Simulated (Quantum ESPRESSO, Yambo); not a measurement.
# MoS2 (2H monolayer): G0W0 with Yambo, start to end, part 2 of 2

How does a plane-wave GW calculation on MoS2 (2H monolayer) run from the first input to the gap?

Quantum ESPRESSO 7.5 and Yambo 5.3.0; PBE and many-body steps on it, plane waves. Known limits of the many-body steps: not at the basis limit; no spin-orbit coupling.

So far. Step 2 (Ground state): The gap is indirect, with the least direct gap 0.018 eV higher. Step 3 (Empty states on the mesh, 6×6×1 mesh, 79 bands): On this mesh the gap is 1.657 eV.

## (4) Conversion and set-up

This step: Yambo 5.3.0; conversion and set-up on PBE, plane waves, norm-conserving pseudopotentials.

The states are converted to the many-body program's format and the q mesh is built.

Launch:

```
> (cd o/x.save; p2y > p2y.log; mv SAVE ../..); yambo > setup.log
```

What it wrote:

```text
 Yambo, version 5.3.0

 [02] CORE Variables Setup
 =========================

  [02.01] Unit cells
  ==================

  Cell kind             :  HCP
  Atoms in the cell     :  Mo  S
  number of Mo atoms    :  1
  number of S  atoms    :  2

  List of atomic masses
  Mass of Mo    :  95.95000
  Mass of S     :  32.06000

  List of atomic coordinates    : [cc]
  Mo1       : -0.48993E-09   3.4751       15.118      order 1
  S1       :   3.00957   1.73757  18.07146  order 2
  S2       :   3.00957   1.73757  12.16416  order 3

  Alat factors          :   6.01913   5.21272  30.23562 [a.u.]
  Direct lattice volume :  948.6743 [a.u.]
  Direct lattice vectors:  A[ 1 ]  A[ 2 ]  A[ 3 ]
   A[ 1 ]:   1.0000      0.72504E-10   0.0000      [iru]
    6.0191      0.37795E-09   0.0000      [cc]
   A[ 2 ]: -0.500000  1.000000  0.000000  [iru]
  -3.009566  5.212721  0.000000  [cc]
   A[ 3 ]:  0.000000  0.000000  1.000000  [iru]
    0.00000   0.00000  30.23562  [cc]

  Recip. lattice volume :  0.261470 [a.u.]
  Recip. lattice vectors:  B[ 1 ]  B[ 2 ]  B[ 3 ]
   B[ 1 ]:  1.000000  0.500000  0.000000  [iku]
   1.043869  0.602678 -0.000000  [cc]
   B[ 2 ]: -0.72504E-10   1.0000       0.0000      [iku]
  -0.75685E-10   1.2054       0.0000      [cc]
   B[ 3 ]:  0.000000  0.000000  1.000000  [iku]
   0.000000 -0.000000  0.207807  [cc]

  [02.02] Symmetries
  ==================

  Inversion symmetry    : yes
  Spatial inversion     : no
  Inversion index       :  13
  K-space Time-reversal : yes
  Magnetic symmetries   : no
  Time-reversal derived K-space symmetries:  13  24
  Group table correct   : yes
  Symmetries units      :  [cc]

   [S  1]:   1.0000     -0.22140E-25   0.0000     -0.69641E-16   1.0000       0.0000       0.0000       0.0000       1.0000
   [S  2]:  -1.0000     -0.12558E-09   0.0000     -0.10876E-09   1.0000       0.0000       0.0000       0.0000      -1.0000
   [S  3]: -0.500000  0.866025  0.000000 -0.866025 -0.500000  0.000000  0.000000  0.000000  1.000000
[...]
[S  9]: -0.500000 -0.866025  0.000000  0.866025 -0.500000  0.000000  0.000000  0.000000 -1.000000
   [S 10]: -0.500000  0.866025  0.000000 -0.866025 -0.500000  0.000000  0.000000  0.000000 -1.000000
     [... 12 further rows ...]
   [S*23]: -0.500000 -0.866025 -0.000000 -0.866025  0.500000 -0.000000 -0.000000 -0.000000 -1.000000
   [S*24]: -0.500000  0.866025 -0.000000  0.866025  0.500000 -0.000000 -0.000000 -0.000000 -1.000000

  [02.03] Reciprocal space
  ========================

  nG shells         :   3782
  nG charge         :   78259
  nG WFs            :  12091
  nC WFs            :   9806
  G-vecs. in first 80 shells:  [ Number ]
    1   3   5   7   9  11  17  29  31
    43   55   57   69   81   83   95   97  109
   121  123  129  141  153  165  177  189  191
[...]
767   779   791   803   815   839   851   863
  ...
  Shell energy in first 80 shells:  [ mHa ]
[...]
K/Q-points units:
  rlu = crystal or reduced units; cc = cartesian coordinates; iku = interal k-units

  K [1]          [rlu]:  0.000000  0.000000  0.000000
         WF components:   9735
  K [2]          [rlu]: -0.39630E-26  0.16667       0.0000
         WF components:   9742
  K [3]          [rlu]:  0.49987E-26  0.33333       0.0000
         WF components:   9806
  K [4]          [rlu]:  0.41798E-27 -0.50000       0.0000
         WF components:   9802
  K [5]          [rlu]:  0.166667  0.166667  0.000000
         WF components:   9798
  K [6]          [rlu]:  0.166667  0.333333  0.000000
         WF components:   9798
  K [7]          [rlu]:  0.333333  0.333333  0.000000
         WF components:   9804

  [02.05] Energies & Occupations
  ==============================

  [X] === General ===
  [X] Electronic Temperature                        :  0.000000  0.000000 [eV K]
  [X] Bosonic    Temperature                        :  0.000000  0.000000 [eV K]
  [X] Finite Temperature mode                       : no
  [X] El. density                                   :  0.18495E+24 [cm-3]
  [X] Fermi Level                                   :  0.265298 [eV]

  [X] === Gaps and Widths ===
  [X] Conduction Band Min                           :  1.657324 [eV]
  [X] Valence Band Max                              :  0.000000 [eV]
  [X] Filled Bands                                  :  13
  [X] Empty Bands                                   :   14   79
  [X] Direct Gap                                    :  1.675645 [eV]
  [X] Direct Gap localized at k                     :   7
  [X] Indirect Gap                                  :  1.657324 [eV]
  [X] Indirect Gap between kpts                     :   1   7
  [X] Last valence band width                       :  0.962497 [eV]
  [X] 1st conduction band width                     :  1.095037 [eV]

  E @ K [1]:  [eV]
  -60.89029 -35.02629 -34.82001 -34.82001 -14.07504 -12.77495  -5.59297  -2.60712
[...]
occ @ K [1]
[...]
E @ K [2]:  [eV]
[...]
occ @ K [2]
[...]
E @ K [3]:  [eV]
[...]
occ @ K [3]
[...]
E @ K [4]:  [eV]
[...]
occ @ K [4]
[...]
E @ K [5]:  [eV]
[...]
occ @ K [5]
[...]
E @ K [6]:  [eV]
[...]
occ @ K [6]
[...]
E @ K [7]:  [eV]
[...]
occ @ K [7]
[...]
0.000000  0.000000  0.000000  0.000000  0.000000  0.000000  0.000000  0.000000
   0.000000  0.000000  0.000000  0.000000  0.000000  0.000000  0.000000  0.000000

 [03] Transferred momenta grid and indexing
 ==========================================

 IBZ Q-points                                      :   7
 BZ  Q-points                                      :   36

 K/Q-points units:
 rlu = crystal or reduced units; cc = cartesian coordinates; iku = interal k-units

 Q [1]          [rlu]:  0.000000  0.000000  0.000000
 Q [2]          [rlu]: -0.13403E-16  0.16667       0.0000
 Q [3]          [rlu]: -0.26805E-16  0.33333       0.0000
 Q [4]          [rlu]:  0.40208E-16 -0.50000       0.0000
 Q [5]          [rlu]:  0.166667  0.166667  0.000000
 Q [6]          [rlu]:  0.166667  0.333333  0.000000
 Q [7]          [rlu]:  0.333333  0.333333  0.000000

  [03.01] X indexes
  =================

   [03.01.01] Sigma indexes
   ========================

 [06] Game Over & Game summary
```

## (5) Screening and self-energy, 6×6×1 mesh, 79 bands, screening to 108.8 eV

G0W0 replaces the xc potential by the self-energy, built once from these orbitals. Only a window of levels is corrected, while the sums run over the empty bands that the input names.

This step: G0W0 on PBE, plane waves, norm-conserving pseudopotentials.

gw1.in

```
HF_and_locXC
gw0
dyson
ppa
em1d
rim_cut
rim_w
RandQpts= 3000000
RandGvec= 100 RL
CUTGeo= "slab z"
RandGvecW= 9 RL
EXXRLvcs= 72 Ry
VXCRLvcs= 288 Ry
Chimod= "HARTREE"
% BndsRnXp
 1 | 79 |
%
NGsBlkXp= 8 Ry
% LongDrXp
 1 | 1 | 0 |
%
% GbndRnge
 1 | 79 |
%
DysSolver= "n"
ExtendOut
PPAPntXp= 27.21138 eV
% QPkrange
 1 | 1 | 12 | 15 |
 7 | 7 | 12 | 15 |
%
```

Launch:

```
> OMP_NUM_THREADS=2 mpirun -n 4 yambo -F gw1.in -J gw1 -C gw1 > gw1.log
```

What it wrote:

```text
 Yambo, version 5.3.0

 [02] CORE Variables Setup
 =========================

  [... cell, symmetries and grids as in the set-up ...]

  [02.05] Energies & Occupations
  ==============================

  [X] === General ===
  [X] Electronic Temperature                        :  0.000000  0.000000 [eV K]
  [X] Bosonic    Temperature                        :  0.000000  0.000000 [eV K]
  [X] Finite Temperature mode                       : no
  [X] El. density                                   :  0.18495E+24 [cm-3]
  [X] Fermi Level                                   :  0.265298 [eV]

  [X] === Gaps and Widths ===
  [X] Conduction Band Min                           :  1.657324 [eV]
  [X] Valence Band Max                              :  0.000000 [eV]
  [X] Filled Bands                                  :  13
  [X] Empty Bands                                   :   14   79
  [X] Direct Gap                                    :  1.675645 [eV]
  [X] Direct Gap localized at k                     :   7
  [X] Indirect Gap                                  :  1.657324 [eV]
  [X] Indirect Gap between kpts                     :   1   7
  [X] Last valence band width                       :  0.962497 [eV]
  [X] 1st conduction band width                     :  1.095037 [eV]

 [03] Transferred momenta grid and indexing
 ==========================================

 IBZ Q-points                                      :   7
 BZ  Q-points                                      :   36

 K/Q-points units:
 rlu = crystal or reduced units; cc = cartesian coordinates; iku = interal k-units

 Q [1]          [rlu]:  0.000000  0.000000  0.000000
 Q [2]          [rlu]: -0.13403E-16  0.16667       0.0000
 Q [3]          [rlu]: -0.26805E-16  0.33333       0.0000
 Q [4]          [rlu]:  0.40208E-16 -0.50000       0.0000
 Q [5]          [rlu]:  0.166667  0.166667  0.000000
 Q [6]          [rlu]:  0.166667  0.333333  0.000000
 Q [7]          [rlu]:  0.333333  0.333333  0.000000

 [04] Coloumb potential Random Integration (RIM)
 ===============================================

 Performing RIM of v_slab

  [04.01] RIM initialization
  ==========================

  * Diagonal components only detected *

  8 x (sBL volume)        :  0.058105 [a.u.]
  sBZ random points       :  3000000
  Points outside the sBZ  :  24000829
  RL volume               :  0.261470 [a.u.]
  Integrated volume       :  0.261461 [a.u.]

  [04.02] RIM integrals
  =====================

  Gamma point sphere radius             :  0.047170 [a.u.]
  Points outside the sphere             :  2398884
  [Int_sBZ(q=0) 1/q^2]*(Vol_sBZ)^(-1/3) =:  7.613553
                                 should be <:  7.795600

  Summary of Coulomb integrals for non-metallic bands |Q|[au] RIM/Bare

  Q [1] 0.100000E-4 0.976648 * Q [2] 0.200893 1.066528
  Q [5] 0.347956 1.040626 * Q [3] 0.401785 1.032674
  Q [6] 0.531512 1.019833 * Q [4] 0.602678 1.015592
  Q [7] 0.695913 1.011635
  Non-periodic chartesian directions : none
  Optical renormalization            :  30.23562 [au]
  Polarizability dimension           : length

 [05] Coloumb potential CutOffslab
 =================================

 Cut directionsZ
 Slab Cutoff:Z
 Symmetry test passed : yes

 [06] Dipoles
 ============

  [06.01] Setup: observables and procedures
  =========================================

  [WARNING] [x,Vnl] slows the Dipoles computation. To neglect it rename the ns.kb_pp file

 [07] Dynamic Dielectric Matrix (PPA)
 ====================================

 [WR./gw1//ndb.pp]---------------------------------------------------------------
  Brillouin Zone Q/K grids (IBZ/BZ)                :    7   36    7   36
  RL vectors                                       :  12105 [WF]
  Coulomb cutoff potential                         : slab z
  Electronic Temperature                           :  0.000000 [K]
  Bosonic    Temperature                           :  0.000000 [K]
  PPA    diel. fun.  energies                      : Perdew, Burke & Ernzerhof(X)+Perdew, Burke & Ernzerhof(C)
  wavefunctions                                    : Perdew, Burke & Ernzerhof(X)+Perdew, Burke & Ernzerhof(C)
  Global Gauge                                     : length
  X matrix size                                    :   383
  X band range                                     :    1   79
  X e/h energy range                               : -1.000000 -1.000000 [eV]
  X Time ordering                                  : R
  X Hxc Kernel                                     : HARTREE
  X Drude frequency                                :  0.000000  0.000000
  X poles                                          :  100.0000 [o/o]
  RL vectors in the sum                            :  12105
  [r,Vnl] included                                 : yes
  Field direction                                  :  0.707107E-5  0.707107E-5   0.00000
  BZ energy Double Grid                            : no
  BZ energy DbGd points                            : 0
  BZ Q point size factor                           : -1.000000
  X Optical Averaged directions                    : none

 [08] Local Exchange-Correlation + Non-Local Fock
 ================================================

 [VXC] Plane waves :   78259
 [EXS] Plane waves :   9759

 QP @ state[ 1 ] K range:  1  1
 QP @ state[ 1 ] b range:  12  15
 QP @ state[ 2 ] K range:   7   7
 QP @ state[ 2 ] b range:  12  15

 [xc] Functional : Perdew, Burke & Ernzerhof(X)+Perdew, Burke & Ernzerhof(C)
 [xc] LIBXC used to calculate xc functional
  PP Number of Atomic Species                      :  2
  NLCC RL compoments                               :   78259
  PP Number of Atomic Species                      :  2
  NLCC RL compoments                               :   78259

 [xc] E_xc :  -12.42143 [Ha]
      E_xc :  -24.84285 [Ry]

  Local XC kind (lXC) : Perdew, Burke & Ernzerhof(X)+Perdew, Burke & Ernzerhof(C)
  Non-Local XC kind (nlXC) : Hartree-Fock

  Corrections @ K [1] :  [eV]
 <12|nlXC|12> = -17.83048  0.47161E-17 <12|lXC|12> = -16.07671  0.37763E-15
 <13|nlXC|13> = -16.33797 -0.40690E-17 <13|lXC|13> = -15.34936  0.18882E-15
 <14|nlXC|14> = -11.15460  0.35068E-18 <14|lXC|14> = -15.61704  0.37763E-15
 <15|nlXC|15> = -11.15460  0.26553E-18 <15|lXC|15> = -15.61704  0.12820E-31

  Corrections @ K [7] :  [eV]
 <12|nlXC|12> = -17.62196  0.99440E-17 <12|lXC|12> = -14.49069 -0.94408E-16
 <13|nlXC|13> = -16.85911  0.51343E-17 <13|lXC|13> = -16.36297  0.66381E-17
 <14|nlXC|14> = -13.44913  0.50982E-17 <14|lXC|14> = -17.57913 -0.18882E-15
 <15|nlXC|15> = -10.37566  0.66526E-18 <15|lXC|15> = -15.33098 -0.23602E-16

  [08.01] Hartree-Fock occupations report
  =======================================

  [Hartree-Fock] === General ===
  [Hartree-Fock] Electronic Temperature             :  0.000000  0.000000 [eV K]
  [Hartree-Fock] Bosonic    Temperature             :  0.000000  0.000000 [eV K]
  [Hartree-Fock] Finite Temperature mode            : no
  [Hartree-Fock] El. density                        :  0.18495E+24 [cm-3]
  [Hartree-Fock] Fermi Level                        :  0.265298 [eV]

  [Hartree-Fock] === Gaps and Widths ===
  [Hartree-Fock] Conduction Band Min                :  1.934129 [eV]
  [Hartree-Fock] Valence Band Max                   : -0.286826 [eV]
  [Hartree-Fock] Filled Bands                       :  13
  [Hartree-Fock] Empty Bands                        :   14   79
  [Hartree-Fock] Direct Gap                         :  2.581975 [eV]
  [Hartree-Fock] Direct Gap localized at k          :  2
  [Hartree-Fock] Indirect Gap                       :  2.220955 [eV]
  [Hartree-Fock] Indirect Gap between kpts          :   2   5
  [Hartree-Fock] Last valence band width            :  0.701788 [eV]
  [Hartree-Fock] 1st conduction band width          :  5.280666 [eV]

 [09] Dyson equation: Newton solver
 ==================================

  [09.01] RIM-W interpolation
  ===========================

  [WARNING] RIM-W works only for 2D semiconductors with slab cutoff
  Found compatible q grid: 2D
  q_min[ 1 ]:  0.16667      0.71655E-12   0.0000     [rlu]
   0.166667  0.083333  0.000000 [iku]
  q_min[ 2 ]:  0.13403E-16  0.16667       0.0000     [rlu]
  -0.12084E-10  0.16667       0.0000     [iku]
  G-vectors :   9
  G-vectors loaded:   65
  Number of interpolated frequencies:  2

  Evaluating coefficients q = 0
  Evaluating coefficients q = 0

  [09.02] RIM-W integrals
  =======================

  8 x (sBL volume)        :  0.058105 [a.u.]
  sBZ random points       :  3000000
  Points outside the sBZ  :  24000829
  RL volume               :  0.261470 [a.u.]
  Integrated volume       :  0.261461 [a.u.]

  [09.03] RIM integrals
  =====================

  Comparison between head Wc = W - v averages: < Wc > [au] RIM-W/RIM

   < -Wc [Q = 1] > 0.421722E-1 0.608428E-4 * < -Wc [Q = 2] > 0.005298 0.005083
   < -Wc [Q = 3] > 0.914397E-3 0.895847E-3 * < -Wc [Q = 4] > 0.307603E-3 0.304304E-3
   < -Wc [Q = 5] > 0.001334 0.001300 * < -Wc [Q = 6] > 0.435266E-3 0.430219E-3
   < -Wc [Q = 7] > 0.207197E-3 0.205801E-3

  Comparison between head Wc = W - v averages: < Wc > [au] RIM-W/RIM

   < -Wc [G = 1,G`=0] > 0.421722E-1 0.608428E-4 * < -Wc [G = 2,G`=0] >-0.002934 0.000000
   < -Wc [G = 3,G`=0] >-0.002934 0.000000 * < -Wc [G = 4,G`=0] > 0.519387E-4  0.00000
   < -Wc [G = 5,G`=0] > 0.519387E-4  0.00000 * < -Wc [G = 6,G`=0] > 0.166820E-3  0.00000
   < -Wc [G = 7,G`=0] > 0.166820E-3  0.00000 * < -Wc [G = 8,G`=0] >-0.396764E-4  0.00000
   < -Wc [G = 9,G`=0] >-0.396764E-4  0.00000

 [10] G0W0 (W PPA)
 =================

 [  GW  ] Bands range     :    1   79
 [GW/PPA] G damping       :  0.100000 [eV]

 QP @ state[ 1 ] K range:  1  1
 QP @ state[ 1 ] b range:  12  15
 QP @ state[ 2 ] K range:   7   7
 QP @ state[ 2 ] b range:  12  15

  Sc/G bands                                       :    1   79
  Sc/G damping                                     :  0.100000 ev
  Sc bands terminator                              : no
  Sx RL components                                 :   9759

  QP @ state[ 1 ] K range                          :  1  1
  QP @ state[ 1 ] b range                          :  12  15
  QP @ state[ 2 ] K range                          :   7   7
  QP @ state[ 2 ] b range                          :  12  15
  GF energies kind                                 : Perdew, Burke & Ernzerhof(X)+Perdew, Burke & Ernzerhof(C)
  GF WF`s kind                                     : Perdew, Burke & Ernzerhof(X)+Perdew, Burke & Ernzerhof(C)
  Xs energies kind                                 : Perdew, Burke & Ernzerhof(X)+Perdew, Burke & Ernzerhof(C)
  Xs WF`s kind                                     : Perdew, Burke & Ernzerhof(X)+Perdew, Burke & Ernzerhof(C)

 [14] Game Over & Game summary
```

Numbers from this step:

| Property | Result |
| --- | --- |
| G0W0 gap on the points computed | 2.603 eV |
| starting gap on the mesh | 1.657 eV |
| k of the valence top | 0.3333, 0.3333, 0 |
| k of the conduction bottom | 0.3333, 0.3333, 0 |
| least direct G0W0 gap on the computed points | 2.603 eV |
| Z at the valence top | 0.7385 |
| Z at the conduction bottom | 0.7343 |

The gap on the mesh goes from 1.66 eV to 2.60 eV, a correction of +0.95 eV.

Limits: finite bands, cutoff and mesh; no spin-orbit coupling. v1 is the top filled band, c1 the lowest empty one. The levels before and after the correction (eV, zero at the valence-band top of each column):

```
           conduction bottom  valence top
Kohn-Sham               1.66         0.00
     G0W0               2.60         0.00
```

```
                        level  energy (eV)
Kohn-Sham  (0.333 0.333 0) v2       -2.145
Kohn-Sham  (0.333 0.333 0) v1       -0.018
Kohn-Sham  (0.333 0.333 0) c1        1.657
Kohn-Sham  (0.333 0.333 0) c2        3.058
     G0W0  (0.333 0.333 0) v2       -2.668
     G0W0  (0.333 0.333 0) v1        0.000
     G0W0  (0.333 0.333 0) c1        2.603
     G0W0  (0.333 0.333 0) c2        3.922
```

## (6) Where the time went

Times are wall times on the hardware named with each run, good to a factor of about two.

```csv
step,time,memory (GiB)
ground state,10 s,0.81
empty states on the mesh,8.2 s,0.69
```

## (7) What came out

```json
{"PBE gap": "1.66 eV, indirect (only 18 meV under the direct gap)", "G0W0 gap on the mesh": "2.60 eV", "GW settings": "6×6×1 mesh, 79 bands, screening to 108.8 eV, Godby-Needs plasmon pole", "known limits": "not at the basis limit; no spin-orbit coupling"}
```

In words: G0W0 moves the gap on the mesh from 1.66 eV to 2.60 eV (+0.95 eV), with Z of 0.74 and 0.73 at the edges. Only 2 of the mesh's irreducible points were corrected, so a valley elsewhere could overtake. The dearest step here is «screening and self-energy». Against experiment, by G0W0@PBE: the direct gap of 2.60 eV lies +0.66 eV from the measured 1.939 eV (exciton, 4 K, encapsulated, 2019); the gap of 2.60 eV lies +0.44 eV from the measured 2.16 ± 0.02 eV (electronic, 5 K, on epitaxial graphene on SiC, 2017); the gap of 2.60 eV lies +0.30 eV from the measured 2.3 eV (electronic, 77 K, on graphene, 2017); the direct gap of 2.60 eV lies +0.75 eV from the measured 1.85 eV (exciton, on sapphire, 2021); the gap of 2.60 eV lies +0.16 eV from the measured 2.44 eV (electronic, 300 K, on SiO2, 2019). An exciton line or allowed optical edge lies below the quasiparticle gap by the binding energy; a forbidden edge can push the onset above it. The computed sheet is free-standing; a substrate or cover screens it further and lowers both gap and binding, while the exciton line moves little. The calculation has static nuclei and no excitons; a measured gap holds zero-point and thermal motion, which mostly lowers it. Bands and cutoff are finite, so the gap is not at the basis limit. The miss can reach some tenths of an eV and take either sign; the mesh is an error of its own. In the G0W0 run levels were corrected at 2 k points alone, so a gap called «on the mesh» is the least over those, and an edge elsewhere would be missed. The many-body steps are scalar-relativistic: spin-orbit coupling is not in them.

[Paths, hosts, dates, memory and timing lines, banners, echoed tables and standing remarks are left out of the program output.]

[Logs are printed without paths, hosts, clocks, repeated set-up lines and the standing remarks that a program may print on its own settings, such as how far it seeks lower states.]

[Runs of the session that timed out or met a known fault of the program may be left out.]

[Hosts, paths, dates, database ids (printed as entryN), source tags and the programs' standing remarks are cut or masked in the printed files.]
